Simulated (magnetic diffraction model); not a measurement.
# Solving a magnetic structure from powder neutron data: CrH5C5Br3

Space group P-1 (no. 2), a = 6.5150 Å, b = 7.0250 Å, c = 8.7510 Å, α = 102.18°, β = 91.71°, γ = 102.55°.

| site | atom | x | y | z |
| --- | --- | --- | --- | --- |
| 2i | Br | 0.5310 | 0.7731 | 0.9259 |
| 2i | Br | 0.9603 | 0.1867 | 0.8970 |
| 2i | Br | 0.4348 | 0.1820 | 0.6979 |
| 2i | Cr | 0.2209 | 0.9232 | 0.8363 |
| 2i | C | 0.2141 | 0.6742 | 0.6093 |
| 2i | C | 0.1344 | 0.5719 | 0.7117 |
| 2i | C | 0.9288 | 0.6287 | 0.7390 |
| 2i | C | 0.9021 | 0.7538 | 0.6539 |
| 2i | C | 0.0812 | 0.7939 | 0.5672 |
| 2i | H | 0.3489 | 0.6691 | 0.5613 |
| 2i | H | 0.1813 | 0.4840 | 0.7623 |
| 2i | H | 0.8389 | 0.5722 | 0.8109 |
| 2i | H | 0.7914 | 0.8214 | 0.6518 |
| 2i | H | 0.1090 | 0.8777 | 0.4918 |

The compound is invented for this exercise: a known structure type with other elements, its cell scaled to their sizes and not relaxed.

Only Cr is taken to order (form factors of Cr2+); orders and moment sizes are assumed, and not adapted to the symmetry. Radiation: neutrons of λ = 4.2 Å, 1.5° to 70°; isotropic B of 0.59 Å² (Br), 0.73 Å² (Cr), 1.09 Å² (C) and 1.09 Å² (H). Simulated constant-wavelength pattern: nuclear and magnetic terms add, the magnetic one as |2.695 fm × Σ f S⊥ exp(2πi Q·r) exp(−B s²)|², summed over all Q at one angle with the factor 1/(sin²θ cos θ). For a modulated order the moment at position r is S exp(−2πi k·r) + c.c., with S = m/2 for a sine wave of amplitude m and S = m(u + iv)/2 for moments turning in a plane, u and v being orthogonal unit vectors in it; the phase factor of the sum at Q = H + k is then exp(2πi H·r). Free-ion form factors, Sears's scattering lengths of 1992, no absorption; a label names one of the reflections at its angle. The strongest nuclear line in the range is 100, and lines under 0.2 are left out.

Above the ordering temperature:

```csv
2θ (°),index,I
28.51,(0 0 1),1.9
36.62,(0 1 0),2.4
38.69,(1 0 0),47.5
41.38,(0 1 -1),100.0
46.76,(1 0 -1),77.7
47.28,(1 -1 0),37.4
53.12,(1 -1 1),87.4
59.02,(0 0 2),12.6
59.07,(-1 1 1),6.7
60.80,(1 1 0),0.9
62.52,(1 1 -1),35.5
62.91,(0 1 -2),11.3
69.69,(1 0 -2),2.9
```

Below it (cell unchanged):

```
2θ (°)      I
  5.65   13.2
 22.73    0.2
 28.51    1.9
 35.75    4.7
 36.62    2.4
 38.38    4.1
 38.69   47.5
 38.72    2.5
 41.38  100.0
 43.65    1.6
 44.71    1.2
 46.76   77.7
 46.99    2.3
 46.99    0.3
 47.28   37.4
 48.32    0.3
 50.44    0.9
 50.56    1.0
 53.12   87.4
 54.91    1.3
 55.51    1.9
 56.26    0.7
 59.02   12.6
 59.07    6.7
 59.87    0.8
 60.80    0.9
 60.91    0.2
 62.35    0.7
 62.52   35.5
 62.91   11.3
 63.13    1.2
 64.27    0.5
 68.72    0.6
 69.69    2.9
```

**Question.** Find the propagation vector, then choose among these models:
A. a sine wave with moments along [001] (amplitudes given), 3.24 μB on Cr; signs + at (0.2209, 0.9232, 0.8363), + at (0.7791, 0.0768, 0.1637)
B. moments turning in the plane of [010] and [001], 3.24 μB on Cr; signs + at (0.2209, 0.9232, 0.8363), + at (0.7791, 0.0768, 0.1637)
C. a sine wave with moments along [100] (amplitudes given), 3.24 μB on Cr; signs + at (0.2209, 0.9232, 0.8363), + at (0.7791, 0.0768, 0.1637)
D. moments turning in the plane of [100] and [010], 3.24 μB on Cr; signs + at (0.2209, 0.9232, 0.8363), + at (0.7791, 0.0768, 0.1637)

The new lines index as (0 0 1/5) at 5.65°, (0 1 -1/5) at 35.75°, (0 1 1/5) at 38.38° and (0 1 -4/5) at 38.72°, that is as H ± k with k = (0 0 1/5). Satellites come in pairs about each point of the reciprocal lattice.

Magnetic intensity, observed (below minus above) and for each model:

| 2θ (°) | index | observed | A | B | C | D |
| --- | --- | --- | --- | --- | --- | --- |
| 5.65 | (0 0 1/5) | 13.2 | 13.2 | 263.0 | 261.3 | 522.7 |
| 22.73 | (0 0 4/5) | 0.2 | 0.2 | 4.2 | 4.2 | 8.4 |
| 34.38 | (0 0 6/5) | <0.2 | <0.2 | 1.8 | 1.8 | 3.5 |
| 43.65 | (1 0 -4/5) | 1.6 | 1.6 | 3.9 | 0.6 | 2.7 |
| 44.71 | (0 1 -6/5) | 1.2 | 1.2 | 2.8 | 2.8 | 3.8 |
| 46.99 | (1 0 4/5) | 2.3 | 2.3 | 5.3 | 1.0 | 4.0 |
| 54.91 | (1 0 6/5) | 1.3 | 1.3 | 3.4 | 1.1 | 3.2 |
| 64.27 | (1 0 -9/5) | 0.5 | 0.5 | 2.1 | 1.0 | 2.6 |

Model A matches.

The structure used: k = (0 0 1/5), a sine wave with moments along [001] (amplitudes given), 3.24 μB on Cr; signs + at (0.2209, 0.9232, 0.8363), + at (0.7791, 0.0768, 0.1637).

[Logs are printed without paths, hosts, clocks, repeated set-up lines and the standing remarks that a program may print on its own settings, such as how far it seeks lower states.]
